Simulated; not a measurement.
# Simulated STM of Fe monolayer on Ir(100), started antiferromagnetic, part 2 of 2

Aim: Tersoff-Hamann images and vacuum spectra of Fe monolayer on Ir(100), started antiferromagnetic.

Plane-wave DFT, PBE, built-in PAW (the session's first sound run).

So far, work function, upper face (eV): step 2 (relaxation) 4.32.

### Step 3. Band densities for the images (continued)

Band density in the ca plane at fractional y = 0.000, with atoms of Ir and Fe within 0.2 Å of it.

Ten steps, logarithmic in the rise over the least value, from '0' (0.0 Å⁻³) to '9' (1.3 Å⁻³), each cell a mean:
```
35667752000245655310002698521100000000000000
24566531121134553211112455421100000000000000
12333212454222332123432222221100000000000000
11111124565421111245553211111000000000000000
01110146666531001355554211111000000000000000
01111135666521001345554211111000000000000000
12222123565311111135543112221100000000000000
23455421332123442112322233321100000000000000
35667641011145654210112577531100000000000000
46767752000245555310001699421100000000000000
```
Columns run along c (16.0 Å, from fractional 0.29 to 0.94 of the cell), rows up along a (3.8 Å). Atoms in or near the plane, at fractional coordinates: Ir at (0.35, 0.00), Ir at (0.42, 0.50), Ir at (0.50, 0.00), Ir at (0.58, 0.50), Fe at (0.65, 0.00).

By hand: a state at energy E under a flat barrier decays with κ = 0.512 √(barrier in eV) Å⁻¹. For the window at +0.2 V the mean barrier is 4.36 − (+0.10) = 4.26 eV, so κ = 1.06 Å⁻¹ for states at the zone centre; the fit gives 1.05 Å⁻¹. The two agree.

Over the biases and setpoints the corrugation runs from 0.0090 to 0.097 Å.

### Step 4. A changed input

A run with a changed input: it repeats the earlier run that gave the images with kpoints.mp_grid.grid from [16, 16, 1] to [4, 4, 1]; its output block differs too.

input.yaml

```yaml
crystal:
  lattice:
    - [3.84, 0.0, 0.0]
    - [0.0, 3.84, 0.0]
    - [0.0, 0.0, 24.6064680851]
  atoms:
    - { symbol: Ir, position: [0.0, 0.0, 0.3454376293] }
    - { symbol: Ir, position: [0.5, 0.5, 0.3454376293] }
    - { symbol: Ir, position: [0.0, 0.5, 0.4234658938] }
    - { symbol: Ir, position: [0.5, 0.0, 0.4234658938] }
    - { symbol: Ir, position: [0.0, 0.0, 0.5019715223] }
    - { symbol: Ir, position: [0.5, 0.5, 0.5019715217] }
    - { symbol: Ir, position: [0.0, 0.5, 0.5836348124] }
    - { symbol: Ir, position: [0.5, 0.0, 0.5836348124] }
    - { symbol: Fe, position: [0.0, 0.0, 0.651042526], spin: 3.0 }
    - { symbol: Fe, position: [0.5, 0.5, 0.651042528], spin: -3.0 }
magnetization:
  spin_polarized: true
kpoints:
  mp_grid: { grid: [4, 4, 1] }
hamiltonian:
  xc: pbe
scf:
  occupations: { method: fermi_dirac, width: 0.05 }
  convergence: { dr2_threshold: 1.0e-09 }
  n_extra_bands: 22
efield:
  axis: 3
  dipole_correction: true
  ramp_position: 0.97
  ramp_width: 0.06
output:
  band_densities: [{ e_range: [-0.7, 0] }, { e_range: [0, 0.7] }]
  write_potential: true
  write_density: true
  volumetric_format: npy
```

On the command line:

```bash
$ dft run input.yaml --threads 4 --pin off --max-ram 6144MiB --backend cpu --events-out ev --progress --plain --runs-dir out
```

The job ended after 20 s (4 threads of Arm Neoverse V2, shared host; peak memory 1.3 GiB; 77 s of CPU time).

```csv
quantity,this run,earlier run,difference
"work function, upper face (eV)",4.270,4.365,-0.095
"work function, lower face (eV)",5.506,5.519,-0.014
dipole along the normal (e·Å),0.1007,0.09407,0.0066
decay constant at -0.7 V (Å⁻¹),1.202,1.171,0.031
"corrugation at -0.7 V, setpoint from 3 Å (Å)",0.06678,0.06179,0.0050
"corrugation at -0.7 V, setpoint from 3 Å, polarised tip (Å)",0.2126,0.2047,0.0079
decay constant at +0.7 V (Å⁻¹),0.9929,1.006,-0.013
"corrugation at +0.7 V, setpoint from 3 Å (Å)",0.07210,0.06840,0.0037
```

What moves beyond 0.01 in its unit (for the dipole 0.5 % and 5e-5 e·Å, for corrugations under 0.1 Å a tenth of their size): dipole along the normal (+0.00664 e·Å), work function, upper face (-0.095 eV), decay constant at -0.7 V (+0.031 Å⁻¹), work function, lower face (-0.0135 eV) and decay constant at +0.7 V (-0.0128 Å⁻¹).

The change shows in the results, which are not taken further.

### Step 5. Varying the input

Another changed input: it repeats the earlier run that gave the images with efield.amplitude to 0.1 and efield.dipole_correction from true to false; its output block differs too.

input.yaml, as its differences from that of step 4:

```diff
@@ -19,3 +19,3 @@
 kpoints:
-  mp_grid: { grid: [4, 4, 1] }
+  mp_grid: { grid: [16, 16, 1] }
 hamiltonian:
@@ -28,5 +28,6 @@
   axis: 3
-  dipole_correction: true
+  dipole_correction: false
   ramp_position: 0.97
   ramp_width: 0.06
+  amplitude: 0.1
 output:
```

Run time: 2.7 min. Hardware: 4 threads; peak memory 3.5 GiB; 11 min of CPU time.

```
                                                   quantity  this run  earlier run  difference
                              dipole along the normal (e·Å)    0.3299      0.09407        0.24
                             decay constant at -0.7 V (Å⁻¹)     1.258        1.171       0.087
               corrugation at -0.7 V, setpoint from 3 Å (Å)   0.06013      0.06179     -0.0017
corrugation at -0.7 V, setpoint from 3 Å, polarised tip (Å)    0.2005       0.2047     -0.0042
                             decay constant at +0.7 V (Å⁻¹)     1.105        1.006       0.100
               corrugation at +0.7 V, setpoint from 3 Å (Å)   0.06606      0.06840     -0.0023
```

The applied field differs between the two, so the dipoles differ in any case.

With the dipole correction off, the periodic images add a field of their own to the typed one.

Besides the dipole, what moves beyond 0.01 in its unit (for the dipole 0.5 % and 5e-5 e·Å, for corrugations under 0.1 Å a tenth of their size): decay constant at +0.7 V (+0.0998 Å⁻¹) and decay constant at -0.7 V (+0.0875 Å⁻¹).

These numbers are not those of the isolated slab.

### Step 6. Outcome

```json
{
 "work function": "4.36 eV",
 "filled states, sample bias -0.2 V, setpoint the mean density at 3 Å": "corrugation 0.085 Å, highest over Fe",
 "filled states, sample bias -0.2 V, setpoint the mean density at 4.5 Å": "corrugation 0.021 Å, highest over Fe",
 "filled states, sample bias -0.7 V, setpoint the mean density at 3 Å": "corrugation 0.062 Å, highest over Fe",
 "filled states, sample bias -0.7 V, setpoint the mean density at 4.5 Å": "corrugation 0.017 Å, highest over Fe",
 "filled states, sample bias -1.5 V, setpoint the mean density at 3 Å": "corrugation 0.030 Å, highest over Fe",
 "filled states, sample bias -1.5 V, setpoint the mean density at 4.5 Å": "corrugation 0.0090 Å, too flat to name a site",
 "empty states, sample bias +0.2 V, setpoint the mean density at 3 Å": "corrugation 0.058 Å, highest over Fe",
 "empty states, sample bias +0.2 V, setpoint the mean density at 4.5 Å": "corrugation 0.011 Å, highest over Fe",
 "empty states, sample bias +0.7 V, setpoint the mean density at 3 Å": "corrugation 0.068 Å, highest over Fe",
 "empty states, sample bias +0.7 V, setpoint the mean density at 4.5 Å": "corrugation 0.012 Å, highest over Fe",
 "empty states, sample bias +1.5 V, setpoint the mean density at 3 Å": "corrugation 0.097 Å, highest over Fe",
 "empty states, sample bias +1.5 V, setpoint the mean density at 4.5 Å": "corrugation 0.016 Å, highest over Fe"
}
```

In words: The bright spots lie over Fe in the filled states and over Fe in the empty states, with corrugations from 0.0090 to 0.097 Å. Between 3 and 5 Å the density falls as exp(−2κz) with κ from 0.98 to 1.18 Å⁻¹, so the current drops by a factor of 7.1 to 11 per ångström. A spin-polarised tip changes the corrugation; over all biases run the largest change is from 0.030 to 0.18 Å. Atoms of opposite moment, alike to a plain tip, then look different. The Tersoff-Hamann model takes an s-wave tip and leaves out forces between tip and sample. The in-plane cell was held at the value typed in, not relaxed. The magnetic order is the one reached from the typed start; other orders were not compared. Spin-orbit coupling is left out, which matters for the bands of elements this heavy.

[Logs are printed without paths, hosts, clocks, repeated set-up lines and the standing remarks that a program may print on its own settings, such as how far it seeks lower states.]

[Hosts, paths, dates, database ids (printed as entryN), source tags and the programs' standing remarks are cut or masked in the printed files.]
